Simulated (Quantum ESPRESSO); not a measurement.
# Ga2S2, 1 layer, stepped through biaxial strain, part 4 of 8

Wanted: a table for Ga2S2, 1 layer against biaxial strain, and what can be fitted to it.

Quantum ESPRESSO 7.5; plane-wave DFT, PBE, GBRV ultrasoft pseudopotentials.

So far. Step 2 (Variable-cell relaxation of the reference):  The last row is no step: it is a fresh SCF in the final cell with a new plane-wave basis, -2 meV from the row before. Step 3 (Relaxation with pw.x, -4 %): The relaxation lowers the energy by 12 meV an atom.

### 6. Bands along a path, -4 %

Bands along a path place the edges.

Input file m0.bands.in:

```
&control
  prefix = 'm0.bands'
  outdir = './out'
  pseudo_dir = './pseudo'
  calculation = 'bands'
/
&system
  ibrav = 0
  nat = 4
  ntyp = 2
  ecutwfc = 40
  ecutrho = 200
  occupations = 'smearing'
  smearing = 'fd'
  degauss = 0.002
  nbnd = 31
/
&electrons
  conv_thr = 1e-07
  mixing_beta = 0.4
  electron_maxstep = 120
  mixing_mode = 'plain'
/
ATOMIC_SPECIES
  S   32.0600  s_pbe_v1.4.uspp.F.UPF
  Ga  69.7230  ga_pbe_v1.4.uspp.F.UPF
CELL_PARAMETERS angstrom
  3.47869385088000 0.00000000000000 0.00000000000000
  -1.73934692544000 3.01263724704000 0.00000000000000
  0.00000000000000 0.00000000000000 19.43875161000000
ATOMIC_POSITIONS crystal
  S   0.333333333300 0.666666666700 0.377149530000
  Ga  0.000000000000 0.000000000000 0.436583958400
  Ga  0.000000000000 0.000000000000 0.563416041600
  S   0.333333333300 0.666666666700 0.622850470000
K_POINTS crystal_b
4
  0.0000000000 0.0000000000 0.0000000000 12
  0.5000000000 0.0000000000 0.0000000000 12
  0.3333333333 0.3333333333 0.0000000000 12
  0.0000000000 0.0000000000 0.0000000000 1
```

Run with:

```bash
$ cp -r out/m0.scf.save out/m0.bands.save
$ cp out/m0.scf.xml out/m0.bands.xml
$ OMP_NUM_THREADS=1 mpirun -n 4 pw.x -nk 4 -in m0.bands.in > m0.bands.out
```

What it wrote:

```text
[banner, memory and clock lines left out]
Program PWSCF v.7.5 starts

          URL

     Atomic positions and unit cell read from directory:
     ./out/m0.bands.save/

     Message from routine setup:
     using ibrav=0 with symmetry is DISCOURAGED, use correct ibrav instead

     G-vector sticks info

     bravais-lattice index     =            0
     lattice parameter (alat)  =       6.5738  a.u.
     unit-cell volume          =    1374.7636 (a.u.)^3
     number of atoms/cell      =            4
     number of atomic types    =            2
     number of electrons       =        50.00
     number of Kohn-Sham states=           31
     kinetic-energy cutoff     =      40.0000  Ry
     charge density cutoff     =     200.0000  Ry
     Exchange-correlation=  SLA  PW   PBX  PBC
                           (   1   4   3   4   0   0   0)

     celldm(1)=   6.573779  celldm(2)=   0.000000  celldm(3)=   0.000000
     celldm(4)=   0.000000  celldm(5)=   0.000000  celldm(6)=   0.000000

     crystal axes: (cart. coord. in units of alat)
               a(1) = (   1.000000   0.000000   0.000000 )
               a(2) = (  -0.500000   0.866025   0.000000 )
               a(3) = (   0.000000   0.000000   5.587945 )

     reciprocal axes: (cart. coord. in units 2 pi/alat)
               b(1) = (  1.000000  0.577350 -0.000000 )
               b(2) = (  0.000000  1.154701  0.000000 )
               b(3) = (  0.000000 -0.000000  0.178957 )

     PseudoPot. # 1 for S  read from file:
     ./pseudo/s_pbe_v1.4.uspp.F.UPF
     Pseudo is Ultrasoft + core correction, Zval =  6.0
     Generated by new atomic code, or converted to UPF format
     Using radial grid of  907 points,  6 beta functions with:
                l(1) =   0
                l(2) =   0
                l(3) =   1
                l(4) =   1
                l(5) =   2
                l(6) =   2
     Q(r) pseudized with  8 coefficients,  rinner =    1.300   1.300   1.300
                                                       1.300   1.300

     PseudoPot. # 2 for Ga read from file:
     ./pseudo/ga_pbe_v1.4.uspp.F.UPF
     Pseudo is Ultrasoft + core correction, Zval = 19.0
     Generated by new atomic code, or converted to UPF format
     Using radial grid of  871 points,  6 beta functions with:
                l(1) =   0
                l(2) =   0
                l(3) =   1
                l(4) =   1
                l(5) =   2
                l(6) =   2
     Q(r) pseudized with  8 coefficients,  rinner =    1.250   1.250   1.250
                                                       1.250   1.250

     atomic species   valence    mass     pseudopotential
     S                 6.00    32.06000     S ( 1.00)
     Ga               19.00    69.72300     Ga( 1.00)

     12 Sym. Ops. (no inversion) found

   Cartesian axes

     site n.     atom                  positions (alat units)
         1        S      tau(   1) = (  -0.0000000   0.5773503   2.1074910  )
         2        Ga     tau(   2) = (   0.0000000   0.0000000   2.4396074  )
         3        Ga     tau(   3) = (   0.0000000   0.0000000   3.1483381  )
         4        S      tau(   4) = (  -0.0000000   0.5773503   3.4804545  )

     number of k points=    37  Fermi-Dirac smearing, width (Ry)=  0.0020
                       cart. coord. in units 2pi/alat
        k(    1) = (   0.0000000   0.0000000   0.0000000), wk =   0.0540541
        k(    2) = (   0.0416667   0.0240563   0.0000000), wk =   0.0540541
        k(    3) = (   0.0833333   0.0481125   0.0000000), wk =   0.0540541
        k(    4) = (   0.1250000   0.0721688   0.0000000), wk =   0.0540541
        k(    5) = (   0.1666667   0.0962250   0.0000000), wk =   0.0540541
        k(    6) = (   0.2083333   0.1202813   0.0000000), wk =   0.0540541
        k(    7) = (   0.2500000   0.1443376   0.0000000), wk =   0.0540541
        k(    8) = (   0.2916667   0.1683938   0.0000000), wk =   0.0540541
        k(    9) = (   0.3333333   0.1924501   0.0000000), wk =   0.0540541
        k(   10) = (   0.3750000   0.2165064   0.0000000), wk =   0.0540541
        k(   11) = (   0.4166667   0.2405626   0.0000000), wk =   0.0540541
        k(   12) = (   0.4583333   0.2646189   0.0000000), wk =   0.0540541
        k(   13) = (   0.5000000   0.2886751   0.0000000), wk =   0.0540541
        k(   14) = (   0.4861111   0.3127314   0.0000000), wk =   0.0540541
        k(   15) = (   0.4722222   0.3367877   0.0000000), wk =   0.0540541
        k(   16) = (   0.4583333   0.3608439   0.0000000), wk =   0.0540541
        k(   17) = (   0.4444444   0.3849002   0.0000000), wk =   0.0540541
        k(   18) = (   0.4305556   0.4089564   0.0000000), wk =   0.0540541
        k(   19) = (   0.4166667   0.4330127   0.0000000), wk =   0.0540541
        k(   20) = (   0.4027778   0.4570690   0.0000000), wk =   0.0540541
        k(   21) = (   0.3888889   0.4811252   0.0000000), wk =   0.0540541
        k(   22) = (   0.3750000   0.5051815   0.0000000), wk =   0.0540541
        k(   23) = (   0.3611111   0.5292377   0.0000000), wk =   0.0540541
        k(   24) = (   0.3472222   0.5532940   0.0000000), wk =   0.0540541
        k(   25) = (   0.3333333   0.5773503   0.0000000), wk =   0.0540541
        k(   26) = (   0.3055556   0.5292377   0.0000000), wk =   0.0540541
        k(   27) = (   0.2777778   0.4811252   0.0000000), wk =   0.0540541
        k(   28) = (   0.2500000   0.4330127   0.0000000), wk =   0.0540541
        k(   29) = (   0.2222222   0.3849002   0.0000000), wk =   0.0540541
        k(   30) = (   0.1944444   0.3367877   0.0000000), wk =   0.0540541
        k(   31) = (   0.1666667   0.2886751   0.0000000), wk =   0.0540541
        k(   32) = (   0.1388889   0.2405626   0.0000000), wk =   0.0540541
        k(   33) = (   0.1111111   0.1924501   0.0000000), wk =   0.0540541
        k(   34) = (   0.0833333   0.1443376   0.0000000), wk =   0.0540541
        k(   35) = (   0.0555556   0.0962250   0.0000000), wk =   0.0540541
        k(   36) = (   0.0277778   0.0481125   0.0000000), wk =   0.0540541
        k(   37) = (   0.0000000   0.0000000   0.0000000), wk =   0.0540541

     Dense  grid:    65703 G-vectors     FFT dimensions: (  30,  30, 180)

     Smooth grid:    46917 G-vectors     FFT dimensions: (  27,  27, 150)

     The potential is recalculated from file :
     ./out/m0.bands.save/charge-density

     negative rho (up, down):  3.117E-04 0.000E+00
     Starting wfcs are   32 randomized atomic wfcs

     Band Structure Calculation
     Davidson diagonalization with overlap

     ethr =  2.00E-10,  avg # of iterations = 51.8

     End of band structure calculation

          k = 0.0000 0.0000 0.0000 (  5953 PWs)   bands (ev):

[...]
-94.5153 -94.5151 -94.5143 -94.5141 -94.4728 -94.4593 -15.3441 -15.2708
   -15.0574 -14.9967 -14.9576 -14.8790 -14.8607 -14.8503 -14.7826 -14.6508
   -12.5564 -12.4319  -7.7567  -7.0296  -4.1567  -3.0463  -3.0180  -2.7688
    -2.3168   1.6918   1.9922   3.6777   3.9428   4.9446   6.8255

          k = 0.4583 0.3608 0.0000 (  5852 PWs)   bands (ev):

   -94.5153 -94.5152 -94.5143 -94.5141 -94.4728 -94.4594 -15.3431 -15.2706
   -15.0569 -14.9995 -14.9553 -14.8806 -14.8631 -14.8480 -14.7840 -14.6507
   -12.5359 -12.4131  -7.7341  -7.0050  -4.1669  -3.1810  -3.1659  -2.8075
    -2.3070   1.7766   2.1051   3.8463   4.1081   4.7248   6.9131

          k = 0.4444 0.3849 0.0000 (  5846 PWs)   bands (ev):

   -94.5153 -94.5152 -94.5143 -94.5140 -94.4728 -94.4593 -15.3417 -15.2704
   -15.0563 -15.0029 -14.9523 -14.8824 -14.8663 -14.8453 -14.7859 -14.6506
   -12.5083 -12.3880  -7.7038  -6.9717  -4.2014  -3.3877  -3.3195  -2.8122
    -2.2967   1.8500   2.2293   4.0715   4.3358   4.5019   6.8084

          k = 0.4306 0.4090 0.0000 (  5844 PWs)   bands (ev):

   -94.5153 -94.5152 -94.5143 -94.5140 -94.4728 -94.4593 -15.3402 -15.2702
   -15.0556 -15.0066 -14.9488 -14.8842 -14.8702 -14.8421 -14.7881 -14.6504
   -12.4749 -12.3575  -7.6675  -6.9314  -4.2826  -3.6307  -3.4371  -2.7994
    -2.2880   1.8895   2.3514   4.2661   4.3265   4.6616   6.5919

          k = 0.4167 0.4330 0.0000 (  5858 PWs)   bands (ev):

   -94.5154 -94.5153 -94.5143 -94.5140 -94.4728 -94.4593 -15.3388 -15.2701
   -15.0549 -15.0104 -14.9448 -14.8858 -14.8746 -14.8388 -14.7908 -14.6501
   -12.4373 -12.3232  -7.6272  -6.8862  -4.4206  -3.8844  -3.4919  -2.7781
    -2.2835   1.8848   2.4654   4.0925   4.5597   5.0166   6.4643

          k = 0.4028 0.4571 0.0000 (  5844 PWs)   bands (ev):

   -94.5154 -94.5153 -94.5142 -94.5140 -94.4728 -94.4593 -15.3375 -15.2702
   -15.0541 -15.0139 -14.9406 -14.8872 -14.8793 -14.8354 -14.7936 -14.6498
   -12.3973 -12.2869  -7.5859  -6.8391  -4.5963  -4.1306  -3.4892  -2.7528
    -2.2861   1.8385   2.5693   3.9645   4.7008   5.4046   6.4912

          k = 0.3889 0.4811 0.0000 (  5852 PWs)   bands (ev):

   -94.5155 -94.5154 -94.5142 -94.5140 -94.4727 -94.4593 -15.3365 -15.2704
   -15.0535 -15.0171 -14.9363 -14.8882 -14.8839 -14.8320 -14.7965 -14.6495
   -12.3575 -12.2507  -7.5472  -6.7938  -4.7785  -4.3544  -3.4495  -2.7265
    -2.2985   1.7637   2.6615   3.8828   4.7158   5.7943   6.6995

          k = 0.3750 0.5052 0.0000 (  5854 PWs)   bands (ev):

   -94.5154 -94.5154 -94.5141 -94.5140 -94.4727 -94.4594 -15.3358 -15.2707
   -15.0529 -15.0197 -14.9321 -14.8889 -14.8883 -14.8288 -14.7994 -14.6491
   -12.3206 -12.2174  -7.5149  -6.7551  -4.9418  -4.5426  -3.3904  -2.7017
    -2.3218   1.6792   2.7393   3.8388   4.6482   6.1488   7.0366

          k = 0.3611 0.5292 0.0000 (  5868 PWs)   bands (ev):

   -94.5155 -94.5155 -94.5142 -94.5140 -94.4728 -94.4594 -15.3355 -15.2711
   -15.0524 -15.0216 -14.9285 -14.8921 -14.8893 -14.8260 -14.8020 -14.6488
   -12.2898 -12.1897  -7.4922  -6.7272  -5.0686  -4.6840  -3.3262  -2.6809
    -2.3538   1.6039   2.7981   3.8207   4.5609   6.4269   7.4236

          k = 0.3472 0.5533 0.0000 (  5858 PWs)   bands (ev):

   -94.5155 -94.5155 -94.5141 -94.5140 -94.4727 -94.4594 -15.3353 -15.2714
   -15.0521 -15.0227 -14.9260 -14.8947 -14.8895 -14.8241 -14.8038 -14.6486
   -12.2688 -12.1708  -7.4805  -6.7124  -5.1477  -4.7705  -3.2728  -2.6667
    -2.3859   1.5525   2.8334   3.8168   4.4954   6.5952   7.7741

          k = 0.3333 0.5774 0.0000 (  5862 PWs)   bands (ev):

   -94.5155 -94.5155 -94.5141 -94.5141 -94.4727 -94.4594 -15.3354 -15.2716
   -15.0520 -15.0231 -14.9251 -14.8956 -14.8895 -14.8234 -14.8044 -14.6485
   -12.2610 -12.1638  -7.4777  -6.7087  -5.1743  -4.7989  -3.2503  -2.6615
    -2.4011   1.5343   2.8443   3.8173   4.4719   6.6468   7.9230

          k = 0.3056 0.5292 0.0000 (  5879 PWs)   bands (ev):

   -94.5155 -94.5155 -94.5142 -94.5141 -94.4728 -94.4595 -15.3350 -15.2707
   -15.0525 -15.0217 -14.9278 -14.8930 -14.8896 -14.8256 -14.8023 -14.6491
   -12.2980 -12.1968  -7.4737  -6.7043  -5.0759  -4.6978  -3.3593  -2.6862
    -2.3175   1.6081   2.8192   3.8041   4.5570   6.5192   7.6986

          k = 0.2778 0.4811 0.0000 (  5877 PWs)   bands (ev):

   -94.5155 -94.5153 -94.5143 -94.5142 -94.4728 -94.4594 -15.3326 -15.2673
   -15.0540 -15.0181 -14.9327 -14.8904 -14.8888 -14.8297 -14.7982 -14.6512
   -12.4176 -12.3037  -7.4220  -6.6385  -4.8152  -4.4392  -3.6316  -2.7655
    -2.1025   1.8119   2.8016   3.7562   4.7526   6.2988   7.3298

          k = 0.2500 0.4330 0.0000 (  5877 PWs)   bands (ev):

   -94.5155 -94.5153 -94.5143 -94.5142 -94.4728 -94.4593 -15.3267 -15.2601
   -15.0564 -15.0133 -14.9368 -14.8926 -14.8865 -14.8335 -14.7941 -14.6557
   -12.6170 -12.4832  -7.2915  -6.4599  -4.4445  -4.0825  -3.9451  -2.8964
    -1.8435   2.0973   2.8464   3.7042   4.9623   6.0914   6.7559

          k = 0.2222 0.3849 0.0000 (  5891 PWs)   bands (ev):

   -94.5154 -94.5153 -94.5143 -94.5143 -94.4728 -94.4594 -15.3160 -15.2483
   -15.0595 -15.0081 -14.9392 -14.8968 -14.8871 -14.8361 -14.7904 -14.6632
   -12.8755 -12.7183  -7.1034  -6.1596  -4.2078  -4.0005  -3.6691  -3.0608
    -1.5981   2.3975   2.9560   3.7255   5.1163   5.9155   6.2277

          k = 0.1944 0.3368 0.0000 (  5871 PWs)   bands (ev):

   -94.5153 -94.5152 -94.5143 -94.5142 -94.4728 -94.4593 -15.2997 -15.2309
   -15.0630 -15.0036 -14.9397 -14.9031 -14.8906 -14.8372 -14.7871 -14.6740
   -13.1652 -12.9843  -6.9255  -5.7590  -4.3223  -3.5247  -3.2552  -3.2030
    -1.4025   2.6516   3.0957   3.8935   5.1889   5.7609   5.8122

          k = 0.1667 0.2887 0.0000 (  5871 PWs)   bands (ev):

   -94.5154 -94.5152 -94.5143 -94.5141 -94.4729 -94.4593 -15.2777 -15.2075
   -15.0664 -15.0004 -14.9384 -14.9113 -14.8962 -14.8372 -14.7842 -14.6881
   -13.4605 -13.2574  -6.8389  -5.3046  -4.2153  -3.3568  -3.0415  -2.7882
    -1.2772   2.8689   3.2101   4.1849   5.1273   5.5935   5.6350

          k = 0.1389 0.2406 0.0000 (  5877 PWs)   bands (ev):

   -94.5154 -94.5152 -94.5143 -94.5141 -94.4729 -94.4593 -15.2502 -15.1776
   -15.0688 -14.9993 -14.9356 -14.9208 -14.9027 -14.8367 -14.7817 -14.7054
   -13.7420 -13.5179  -6.8698  -4.8874  -3.8714  -3.3538  -2.5841  -2.3790
    -1.2227   3.1137   3.2367   4.4663   4.9880   5.4059   5.6843

          k = 0.1111 0.1925 0.0000 (  5889 PWs)   bands (ev):

   -94.5154 -94.5152 -94.5144 -94.5142 -94.4729 -94.4593 -15.2189 -15.1409
   -15.0686 -15.0004 -14.9319 -14.9308 -14.9089 -14.8372 -14.7797 -14.7251
   -13.9962 -13.7511  -6.9735  -4.6423  -3.3546  -3.1022  -2.1832  -2.0231
    -1.2229   3.1283   3.4261   4.5497   4.9486   5.2511   5.5153

          k = 0.0833 0.1443 0.0000 (  5915 PWs)   bands (ev):

   -94.5154 -94.5154 -94.5145 -94.5143 -94.4729 -94.4592 -15.1875 -15.0974
   -15.0625 -15.0033 -14.9402 -14.9278 -14.9138 -14.8421 -14.7781 -14.7457
   -14.2137 -13.9455  -7.0953  -4.5847  -2.7518  -2.6129  -1.8630  -1.7394
    -1.2540   2.8883   3.7838   4.3764   4.9856   5.1075   5.2984

          k = 0.0556 0.0962 0.0000 (  5931 PWs)   bands (ev):

   -94.5155 -94.5153 -94.5145 -94.5145 -94.4730 -94.4593 -15.1628 -15.0479
   -15.0463 -15.0067 -14.9480 -14.9241 -14.9172 -14.8573 -14.7770 -14.7633
   -14.3865 -14.0919  -7.1997  -4.6051  -2.1541  -2.0466  -1.6357  -1.5375
    -1.2949   2.5660   3.8265   4.3792   4.9600   4.9653   5.0986

          k = 0.0278 0.0481 0.0000 (  5917 PWs)   bands (ev):

   -94.5154 -94.5153 -94.5145 -94.5144 -94.4729 -94.4592 -15.1496 -15.0228
   -15.0094 -14.9950 -14.9532 -14.9211 -14.9192 -14.8883 -14.7764 -14.7733
   -14.5037 -14.1828  -7.2683  -4.6341  -1.6765  -1.5730  -1.5024  -1.4184
    -1.3353   2.2556   3.4879   4.6888   4.8826   4.8834   4.9581

          k = 0.0000 0.0000 0.0000 (  5953 PWs)   bands (ev):

   -94.5155 -94.5155 -94.5145 -94.5145 -94.4729 -94.4593 -15.1459 -15.0104
   -15.0104 -14.9550 -14.9550 -14.9212 -14.9199 -14.9199 -14.7762 -14.7762
   -14.5469 -14.2136  -7.2920  -4.6459  -1.4587  -1.4587  -1.3799  -1.3792
    -1.3792   2.1174   3.3269   4.7788   4.8457   4.9105   4.9105

     XML data file, pseudopotentials, collected wavefunctions

                                        0.00s GPU  (     594 calls)
```

Run time: 36 s. Hardware: 4 MPI ranks of Arm Neoverse V1, shared host; peak memory 0.35 GiB; 2.4 min of CPU time.

Read from the output:

```
valence top, on the run's zero : -1.223 eV
gap by band count              : 2.757 eV
```

Band numbers count within the set of bands kept for display. The electronic bands at the labelled points (eV, zero at the highest filled level of the SCF mesh; v1 is the highest filled band, c1 the lowest empty one):

```
  point     v4     v3     v2     v1    c1    c2    c3    c4
      Γ  -0.24  -0.16  -0.16  -0.16  3.34  4.55  6.00  6.07
halfway  -2.23  -1.04  -0.89  -0.04  3.65  4.11  5.72  6.08
      M  -1.76  -1.65  -1.46  -1.11  2.82  3.10  4.76  5.04
halfway  -2.66  -2.27  -1.56  -1.06  3.11  3.69  5.31  5.78
      K  -3.58  -2.03  -1.44  -1.18  2.76  4.07  5.04  5.69
halfway  -2.14  -1.82  -1.57  -0.06  4.09  4.43  5.41  6.35
      Γ  -0.24  -0.16  -0.16  -0.16  3.34  4.55  6.00  6.07
```

Along this path the valence top lies between K and Γ and the conduction bottom at K.

(Part 4 of 8 ends here.)

[Logs are printed without paths, hosts, clocks, repeated set-up lines and the standing remarks that a program may print on its own settings, such as how far it seeks lower states.]

[Hosts, paths, dates, database ids (printed as entryN), source tags and the programs' standing remarks are cut or masked in the printed files.]

[Maps of the electrostatic potential energy from the unnamed code leave out the sawtooth potential of an applied field or a dipole correction, so their vacuum need not be flat; planar profiles and work functions include it.]
